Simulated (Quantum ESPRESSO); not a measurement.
# Collinear magnetic orders of Fe3Ge with Quantum ESPRESSO

Does Fe3Ge prefer parallel or opposed moments?

Main program and level: Quantum ESPRESSO 7.5; PBEsol; plane waves with GBRV 1.5 PBEsol potentials, no spin-orbit coupling.

### 1. Starting point

Symmetry: P6_3/mmc, No. 194, hexagonal system. Conventional cell: a = 5.169 Å, b = 5.169 Å, c = 4.222 Å, α = 90.00°, β = 90.00°, γ = 120.00°. Nearest to Fe lie 8 Fe at 2.50 to 2.67 Å and 4 Ge at 2.58 to 2.61 Å. Nearest to Ge lie 12 Fe at 2.58 to 2.61 Å. Farther neighbours are not listed.

As a file:

```cif
data_structure
_symmetry_space_group_name_H-M 'P 1'
_symmetry_Int_Tables_number 1
_cell_length_a 5.1690
_cell_length_b 5.1690
_cell_length_c 4.2220
_cell_angle_alpha 90.000
_cell_angle_beta 90.000
_cell_angle_gamma 120.000
_cell_volume 97.69
loop_
_atom_site_label
_atom_site_type_symbol
_atom_site_fract_x
_atom_site_fract_y
_atom_site_fract_z
_atom_site_occupancy
Fe1 Fe 0.83900 0.67800 0.25000 1
Fe2 Fe 0.16100 0.83900 0.75000 1
Fe3 Fe 0.32200 0.16100 0.25000 1
Fe4 Fe 0.16100 0.32200 0.75000 1
Fe5 Fe 0.83900 0.16100 0.25000 1
Fe6 Fe 0.67800 0.83900 0.75000 1
Ge7 Ge 0.33333 0.66667 0.25000 1
Ge8 Ge 0.66667 0.33333 0.75000 1
```

The cell comes from the Crystallography Open Database.

### 2. Run 1, typed as ferro ++++++

The signs are those of the starting moments on the seeded atoms, the atoms that are given a moment.

The input, pw.in:

```
&CONTROL
  calculation = 'scf'
  prefix = 'pwscf'
  outdir = './tmp'
  pseudo_dir = './pseudo'
  disk_io = 'nowf'
/
&SYSTEM
  ibrav = 0
  celldm(1) = 8
  nat = 8
  ntyp = 2
  ecutwfc = 40
  ecutrho = 280
  nbnd = 85
  occupations = 'smearing'
  smearing = 'fd'
  degauss = 0.00734986
  nspin = 2
  starting_magnetization(1) = 0.175
  starting_magnetization(2) = 0
/
&ELECTRONS
  conv_thr = 1.6d-08
  electron_maxstep = 150
  mixing_beta = 0.3
/
ATOMIC_SPECIES
Fe     55.8450 fe_pbesol_v1.5.uspp.F.UPF
Ge     72.6300 ge_pbesol_v1.4.uspp.F.UPF
CELL_PARAMETERS alat
   1.2209992922738    0.0000000000000    0.0000000000000
  -0.6104996461369    1.0574164051210    0.0000000000000
   0.0000000000000    0.0000000000000    0.9973029622713
ATOMIC_POSITIONS crystal
Fe      0.8390000000    0.6780000000    0.2500000000
Fe      0.1610000000    0.8390000000    0.7500000000
Fe      0.3220000000    0.1610000000    0.2500000000
Fe      0.1610000000    0.3220000000    0.7500000000
Fe      0.8390000000    0.1610000000    0.2500000000
Fe      0.6780000000    0.8390000000    0.7500000000
Ge      0.3333333333    0.6666666667    0.2500000000
Ge      0.6666666667    0.3333333333    0.7500000000
K_POINTS automatic
6 6 6 0 0 0
```

Run with:

```
$ OMP_NUM_THREADS=1 mpirun -n 4 pw.x -nk 4 -in pw.in > pw.out
```

Output:

```text
Program PWSCF v.7.5 starts

     Message from routine setup:
     using ibrav=0 with symmetry is DISCOURAGED, use correct ibrav instead

     K-points division:     npool     =       4
     Subspace diagonalization in iterative solution of the eigenvalue problem:

     G-vector sticks info
     --------------------
     sticks:   dense  smooth     PW     G-vecs:    dense   smooth      PW
     Sum        1831    1045    313                51997    22545    3713

     Using Slab Decomposition

     bravais-lattice index     =            0
     lattice parameter (alat)  =       8.0000  a.u.
     unit-cell volume          =     659.2627 (a.u.)^3
     number of atoms/cell      =            8
     number of atomic types    =            2
     number of electrons       =       124.00
     number of Kohn-Sham states=           85
     kinetic-energy cutoff     =      40.0000  Ry
     charge density cutoff     =     280.0000  Ry
     scf convergence threshold =      1.6E-08
     mixing beta               =       0.3000
     number of iterations used =            8  plain     mixing
     Exchange-correlation= SLA  PW   PSX  PSC
                           (   1   4  10   8   0   0   0)

     celldm(1)=   8.000000  celldm(2)=   0.000000  celldm(3)=   0.000000
     celldm(4)=   0.000000  celldm(5)=   0.000000  celldm(6)=   0.000000

     crystal axes: (cart. coord. in units of alat)
               a(1) = (   1.220999   0.000000   0.000000 )
               a(2) = (  -0.610500   1.057416   0.000000 )
               a(3) = (   0.000000   0.000000   0.997303 )

     reciprocal axes: (cart. coord. in units 2 pi/alat)
               b(1) = (  0.819001  0.472851 -0.000000 )
               b(2) = (  0.000000  0.945701  0.000000 )
               b(3) = (  0.000000 -0.000000  1.002704 )

     PseudoPot. # 1 for Fe read from file:
     fe_pbesol_v1.5.uspp.F.UPF
     Pseudo is Ultrasoft + core correction, Zval = 16.0
     Generated by new atomic code, or converted to UPF format
     Using radial grid of  861 points,  6 beta functions with:
                l(1) =   0
                l(2) =   0
                l(3) =   1
                l(4) =   1
                l(5) =   2
                l(6) =   2
     Q(r) pseudized with  8 coefficients,  rinner =    1.000   1.000   1.000
                                                       1.000   1.000

     PseudoPot. # 2 for Ge read from file:
     ge_pbesol_v1.4.uspp.F.UPF
     Pseudo is Ultrasoft + core correction, Zval = 14.0
     Generated by new atomic code, or converted to UPF format
     Using radial grid of  873 points,  6 beta functions with:
                l(1) =   0
                l(2) =   0
                l(3) =   1
                l(4) =   1
                l(5) =   2
                l(6) =   2
     Q(r) pseudized with  8 coefficients,  rinner =    1.400   1.400   1.400
                                                       1.400   1.400

     atomic species   valence    mass     pseudopotential
     Fe               16.00    55.84500     Fe( 1.00)
     Ge               14.00    72.63000     Ge( 1.00)

     Starting magnetic structure
     atomic species   magnetization
     Fe              0.175
     Ge              0.000

     24 Sym. Ops., with inversion, found (12 have fractional translation)

   Cartesian axes

     site n.     atom                  positions (alat units)
         1        Fe     tau(   1) = (   0.6104996   0.7169283   0.2493257  )
         2        Fe     tau(   2) = (  -0.3156283   0.8871724   0.7479772  )
         3        Fe     tau(   3) = (   0.2948713   0.1702440   0.2493257  )
         4        Fe     tau(   4) = (   0.0000000   0.3404881   0.7479772  )
         5        Fe     tau(   5) = (   0.9261280   0.1702440   0.2493257  )
         6        Fe     tau(   6) = (   0.3156283   0.8871724   0.7479772  )
         7        Ge     tau(   7) = (  -0.0000000   0.7049443   0.2493257  )
         8        Ge     tau(   8) = (   0.6104996   0.3524721   0.7479772  )

     number of k points=    28  Fermi-Dirac smearing, width (Ry)=  0.0073
                       cart. coord. in units 2pi/alat
        k(    1) = (   0.0000000   0.0000000   0.0000000), wk =   0.0046296
        k(    2) = (   0.0000000   0.0000000   0.1671174), wk =   0.0092593
        k(    3) = (   0.0000000   0.0000000   0.3342348), wk =   0.0092593
        k(    4) = (   0.0000000   0.0000000  -0.5013522), wk =   0.0046296
        k(    5) = (   0.0000000   0.1576169   0.0000000), wk =   0.0277778
        [... 23 further k-points ...]

     Dense  grid:    51997 G-vectors     FFT dimensions: (  54,  54,  48)

     Smooth grid:    22545 G-vectors     FFT dimensions: (  40,  40,  36)

     Check: negative core charge=   -0.000048
     Generating pointlists ...
     new r_m :   0.2433 (alat units)  1.9462 (a.u.) for type    1
     new r_m :   0.2519 (alat units)  2.0150 (a.u.) for type    2

     Initial potential from superposition of free atoms

     starting charge     117.9984, renormalised to     124.0000
     Starting wfcs are   96 randomized atomic wfcs

     Self-consistent Calculation

     iteration #  1     ecut=    40.00 Ry     beta= 0.30
     Davidson diagonalization with overlap
     ethr =  1.00E-02,  avg # of iterations =  2.9

     total energy              =   -1926.75893207 Ry
     estimated scf accuracy    <       7.17921817 Ry

     total magnetization       =    12.55 Bohr mag/cell
     absolute magnetization    =    13.04 Bohr mag/cell

     iteration #  2     ecut=    40.00 Ry     beta= 0.30
     Davidson diagonalization with overlap
     ethr =  5.79E-03,  avg # of iterations =  2.0

     total energy              =   -1927.51848369 Ry
     estimated scf accuracy    <       0.67307844 Ry

     total magnetization       =    13.14 Bohr mag/cell
     absolute magnetization    =    13.83 Bohr mag/cell

     iteration #  3     ecut=    40.00 Ry     beta= 0.30
     Davidson diagonalization with overlap
     ethr =  5.43E-04,  avg # of iterations =  2.9

     total energy              =   -1927.60711666 Ry
     estimated scf accuracy    <       0.12859732 Ry

     total magnetization       =    13.36 Bohr mag/cell
     absolute magnetization    =    14.04 Bohr mag/cell

     [... further iterations left out ...]

     iteration #  9     ecut=    40.00 Ry     beta= 0.30
     Davidson diagonalization with overlap
     ethr =  1.21E-08,  avg # of iterations =  2.2

     total energy              =   -1927.63163343 Ry
     estimated scf accuracy    <       0.00000120 Ry

     total magnetization       =    13.15 Bohr mag/cell
     absolute magnetization    =    14.10 Bohr mag/cell

     iteration # 10     ecut=    40.00 Ry     beta= 0.30
     Davidson diagonalization with overlap
     ethr =  9.66E-10,  avg # of iterations =  2.0

     total energy              =   -1927.63163399 Ry
     estimated scf accuracy    <       0.00000009 Ry

     total magnetization       =    13.14 Bohr mag/cell
     absolute magnetization    =    14.10 Bohr mag/cell

     iteration # 11     ecut=    40.00 Ry     beta= 0.30
     Davidson diagonalization with overlap
     ethr =  7.19E-11,  avg # of iterations =  2.0

     total energy              =   -1927.63163414 Ry
     estimated scf accuracy    <       0.00000003 Ry

     total magnetization       =    13.14 Bohr mag/cell
     absolute magnetization    =    14.10 Bohr mag/cell

     iteration # 12     ecut=    40.00 Ry     beta= 0.30
     Davidson diagonalization with overlap
     ethr =  2.09E-11,  avg # of iterations =  1.9

     Magnetic moment per site  (integrated on atomic sphere of radius R)
     atom   1 (R=0.243)  charge= 14.4798  magn=  2.2389
     atom   2 (R=0.243)  charge= 14.4798  magn=  2.2389
     atom   3 (R=0.243)  charge= 14.4798  magn=  2.2389
     atom   4 (R=0.243)  charge= 14.4798  magn=  2.2389
     atom   5 (R=0.243)  charge= 14.4798  magn=  2.2389
     atom   6 (R=0.243)  charge= 14.4798  magn=  2.2389
     atom   7 (R=0.252)  charge= 12.1883  magn= -0.1088
     atom   8 (R=0.252)  charge= 12.1883  magn= -0.1088

     End of self-consistent calculation

     [... lines left out ...]
     the Fermi energy is    17.3895 ev

!    total energy              =   -1927.63163427 Ry
     estimated scf accuracy    <          4.7E-09 Ry
     smearing contrib. (-TS)   =      -0.01377855 Ry
     internal energy E=F+TS    =   -1927.61785572 Ry

     The total energy is F=E-TS. E is the sum of the following terms:
     one-electron contribution =    -904.29356991 Ry
     hartree contribution      =     540.62311561 Ry
     xc contribution           =    -289.21949230 Ry
     ewald contribution        =   -1274.72790912 Ry

     total magnetization       =    13.14 Bohr mag/cell
     absolute magnetization    =    14.10 Bohr mag/cell

     convergence has been achieved in  12 iterations

=------------------------------------------------------------------------------=
   JOB DONE.
=------------------------------------------------------------------------------=
```

Run time: 66 s. Hardware: 4 MPI ranks of Intel Xeon Platinum 8488C (Sapphire Rapids), shared host; peak memory 0.66 GiB.

Spin moment in the atom's sphere by atom:

| atom | spin moment in the atom's sphere (μB) |
| --- | --- |
| Fe1 | 2.24 |
| Fe2 | 2.24 |
| Fe3 | 2.24 |
| Fe4 | 2.24 |
| Fe5 | 2.24 |
| Fe6 | 2.24 |
| Ge7 | -0.11 |
| Ge8 | -0.11 |

Numbers from this step:

- smearing term TS: 0.1875 eV
- magnetization: 13.14 μB
- absolute magnetization: 14.10 μB
- final state: ferromagnetic

### 3. Start 2: antiferro +++−−−

The input, pw.in:

```
&CONTROL
  calculation = 'scf'
  prefix = 'pwscf'
  outdir = './tmp'
  pseudo_dir = './pseudo'
  disk_io = 'nowf'
/
&SYSTEM
  ibrav = 0
  celldm(1) = 8
  nat = 8
  ntyp = 3
  ecutwfc = 40
  ecutrho = 280
  nbnd = 77
  occupations = 'smearing'
  smearing = 'fd'
  degauss = 0.00734986
  nspin = 2
  starting_magnetization(1) = 0.175
  starting_magnetization(2) = -0.175
  starting_magnetization(3) = 0
/
&ELECTRONS
  conv_thr = 1.6d-08
  electron_maxstep = 150
  mixing_beta = 0.3
/
ATOMIC_SPECIES
Fe1    55.8450 fe_pbesol_v1.5.uspp.F.UPF
Fe2    55.8450 fe_pbesol_v1.5.uspp.F.UPF
Ge     72.6300 ge_pbesol_v1.4.uspp.F.UPF
CELL_PARAMETERS alat
   1.2209992922738    0.0000000000000    0.0000000000000
  -0.6104996461369    1.0574164051210    0.0000000000000
   0.0000000000000    0.0000000000000    0.9973029622713
ATOMIC_POSITIONS crystal
Fe1     0.8390000000    0.6780000000    0.2500000000
Fe1     0.1610000000    0.8390000000    0.7500000000
Fe1     0.3220000000    0.1610000000    0.2500000000
Fe2     0.1610000000    0.3220000000    0.7500000000
Fe2     0.8390000000    0.1610000000    0.2500000000
Fe2     0.6780000000    0.8390000000    0.7500000000
Ge      0.3333333333    0.6666666667    0.2500000000
Ge      0.6666666667    0.3333333333    0.7500000000
K_POINTS automatic
6 6 6 0 0 0
```

Output:

```text
[banner, memory and clock lines left out]
Program PWSCF v.7.5 starts

     Message from routine setup:
     using ibrav=0 with symmetry is DISCOURAGED, use correct ibrav instead

     bravais-lattice index     =            0
     lattice parameter (alat)  =       8.0000  a.u.
     unit-cell volume          =     659.2627 (a.u.)^3
     number of atoms/cell      =            8
     number of atomic types    =            3
     number of electrons       =       124.00
     number of Kohn-Sham states=           77
     kinetic-energy cutoff     =      40.0000  Ry
     charge density cutoff     =     280.0000  Ry
     scf convergence threshold =      1.6E-08
     mixing beta               =       0.3000
     number of iterations used =            8  plain     mixing
     Exchange-correlation= SLA  PW   PSX  PSC
                           (   1   4  10   8   0   0   0)

     celldm(1)=   8.000000  celldm(2)=   0.000000  celldm(3)=   0.000000
     celldm(4)=   0.000000  celldm(5)=   0.000000  celldm(6)=   0.000000

     crystal axes: (cart. coord. in units of alat)
               a(1) = (   1.220999   0.000000   0.000000 )
               a(2) = (  -0.610500   1.057416   0.000000 )
               a(3) = (   0.000000   0.000000   0.997303 )

     reciprocal axes: (cart. coord. in units 2 pi/alat)
               b(1) = (  0.819001  0.472851 -0.000000 )
               b(2) = (  0.000000  0.945701  0.000000 )
               b(3) = (  0.000000 -0.000000  1.002704 )

     PseudoPot. # 1 for Fe read from file:
     fe_pbesol_v1.5.uspp.F.UPF
     Pseudo is Ultrasoft + core correction, Zval = 16.0

     PseudoPot. # 2 for Fe read from file:
     fe_pbesol_v1.5.uspp.F.UPF
     Pseudo is Ultrasoft + core correction, Zval = 16.0

     PseudoPot. # 3 for Ge read from file:
     ge_pbesol_v1.4.uspp.F.UPF
     Pseudo is Ultrasoft + core correction, Zval = 14.0

     atomic species   valence    mass     pseudopotential
     Fe1              16.00    55.84500     Fe( 1.00)
     Fe2              16.00    55.84500     Fe( 1.00)
     Ge               14.00    72.63000     Ge( 1.00)

     Starting magnetic structure
     atomic species   magnetization
     Fe1             0.175
     Fe2            -0.175
     Ge              0.000

      4 Sym. Ops. (no inversion) found ( 2 have fractional translation)

   Cartesian axes

     site n.     atom                  positions (alat units)
         1        Fe1    tau(   1) = (   0.6104996   0.7169283   0.2493257  )
         2        Fe1    tau(   2) = (  -0.3156283   0.8871724   0.7479772  )
         3        Fe1    tau(   3) = (   0.2948713   0.1702440   0.2493257  )
         4        Fe2    tau(   4) = (   0.0000000   0.3404881   0.7479772  )
         5        Fe2    tau(   5) = (   0.9261280   0.1702440   0.2493257  )
         6        Fe2    tau(   6) = (   0.3156283   0.8871724   0.7479772  )
         7        Ge     tau(   7) = (  -0.0000000   0.7049443   0.2493257  )
         8        Ge     tau(   8) = (   0.6104996   0.3524721   0.7479772  )

     number of k points=    52  Fermi-Dirac smearing, width (Ry)=  0.0073
                       cart. coord. in units 2pi/alat
        k(    1) = (   0.0000000   0.0000000   0.0000000), wk =   0.0046296
        k(    2) = (   0.0000000   0.0000000   0.1671174), wk =   0.0092593
        k(    3) = (   0.0000000   0.0000000   0.3342348), wk =   0.0092593
        k(    4) = (   0.0000000   0.0000000  -0.5013522), wk =   0.0046296
        k(    5) = (   0.0000000   0.1576169   0.0000000), wk =   0.0185185
        [... 47 further k-points ...]

     Dense  grid:    51997 G-vectors     FFT dimensions: (  54,  54,  48)

     Smooth grid:    22545 G-vectors     FFT dimensions: (  40,  40,  36)

     Check: negative core charge=   -0.000048
     Generating pointlists ...
     new r_m :   0.2433 (alat units)  1.9462 (a.u.) for type    1
     new r_m :   0.2433 (alat units)  1.9462 (a.u.) for type    2
     new r_m :   0.2519 (alat units)  2.0150 (a.u.) for type    3

     Initial potential from superposition of free atoms

     starting charge     117.9984, renormalised to     124.0000
     Starting wfcs are   96 randomized atomic wfcs

     Self-consistent Calculation

     iteration #  1     ecut=    40.00 Ry     beta= 0.30
     Davidson diagonalization with overlap
     ethr =  1.00E-02,  avg # of iterations =  2.0

     total energy              =   -1926.70944906 Ry
     estimated scf accuracy    <       7.20033828 Ry

     total magnetization       =     0.00 Bohr mag/cell
     absolute magnetization    =    12.38 Bohr mag/cell

     iteration #  2     ecut=    40.00 Ry     beta= 0.30
     Davidson diagonalization with overlap
     ethr =  5.81E-03,  avg # of iterations =  2.0

     total energy              =   -1927.34033261 Ry
     estimated scf accuracy    <       0.94710879 Ry

     total magnetization       =    -0.00 Bohr mag/cell
     absolute magnetization    =    13.20 Bohr mag/cell

     [... further iterations left out ...]

     iteration # 21     ecut=    40.00 Ry     beta= 0.30
     Davidson diagonalization with overlap
     ethr =  4.97E-11,  avg # of iterations =  2.0

     total energy              =   -1927.56800892 Ry
     estimated scf accuracy    <       0.00000002 Ry

     total magnetization       =    -0.00 Bohr mag/cell
     absolute magnetization    =    12.75 Bohr mag/cell

     iteration # 22     ecut=    40.00 Ry     beta= 0.30
     Davidson diagonalization with overlap
     ethr =  1.34E-11,  avg # of iterations =  2.2

     Magnetic moment per site  (integrated on atomic sphere of radius R)
     atom   1 (R=0.243)  charge= 14.4714  magn=  2.0635
     atom   2 (R=0.243)  charge= 14.4848  magn=  1.9697
     atom   3 (R=0.243)  charge= 14.4714  magn=  2.0635
     atom   4 (R=0.243)  charge= 14.4714  magn= -2.0635
     atom   5 (R=0.243)  charge= 14.4848  magn= -1.9698
     atom   6 (R=0.243)  charge= 14.4714  magn= -2.0635
     atom   7 (R=0.252)  charge= 12.1906  magn= -0.0014
     atom   8 (R=0.252)  charge= 12.1906  magn=  0.0014

     End of self-consistent calculation

     Number of k-points >= 100: set verbosity='high' to print the bands.

     the Fermi energy is    17.2954 ev

!    total energy              =   -1927.56800893 Ry
     estimated scf accuracy    <          3.6E-09 Ry
     smearing contrib. (-TS)   =      -0.02246020 Ry
     internal energy E=F+TS    =   -1927.54554873 Ry

     The total energy is F=E-TS. E is the sum of the following terms:
     one-electron contribution =    -903.94265977 Ry
     hartree contribution      =     540.16172198 Ry
     xc contribution           =    -289.03670181 Ry
     ewald contribution        =   -1274.72790912 Ry

     total magnetization       =    -0.00 Bohr mag/cell
     absolute magnetization    =    12.75 Bohr mag/cell

     convergence has been achieved in  22 iterations
```

Elapsed: 2.9 min, on 4 MPI ranks; peak memory 0.88 GiB.

Spin moment in the atom's sphere by atom:

| atom | spin moment in the atom's sphere (μB) |
| --- | --- |
| Fe1 | 2.06 |
| Fe2 | 1.97 |
| Fe3 | 2.06 |
| Fe4 | -2.06 |
| Fe5 | -1.97 |
| Fe6 | -2.06 |
| Ge7 | 0.00 |
| Ge8 | 0.00 |

This step gave:

```yaml
smearing_term_ts: 0.3056 eV
magnetization: 0 μB
absolute_magnetization: 12.75 μB
final_state: antiferromagnetic
```

(Continued in part 2 of 2.)

[Logs and program files are shortened in this print: banners, set-up blocks, solver, clock and traceback lines can be left out without a mark of their own.]

[Logs are printed without paths, hosts, clocks, repeated set-up lines and the standing remarks that a program may print on its own settings, such as how far it seeks lower states.]

[Hosts, paths, dates, database ids (printed as entryN), source tags and the programs' standing remarks are cut or masked in the printed files.]

[Where a cell is said to come from a database of computed structures, the database is the Materials Project.]
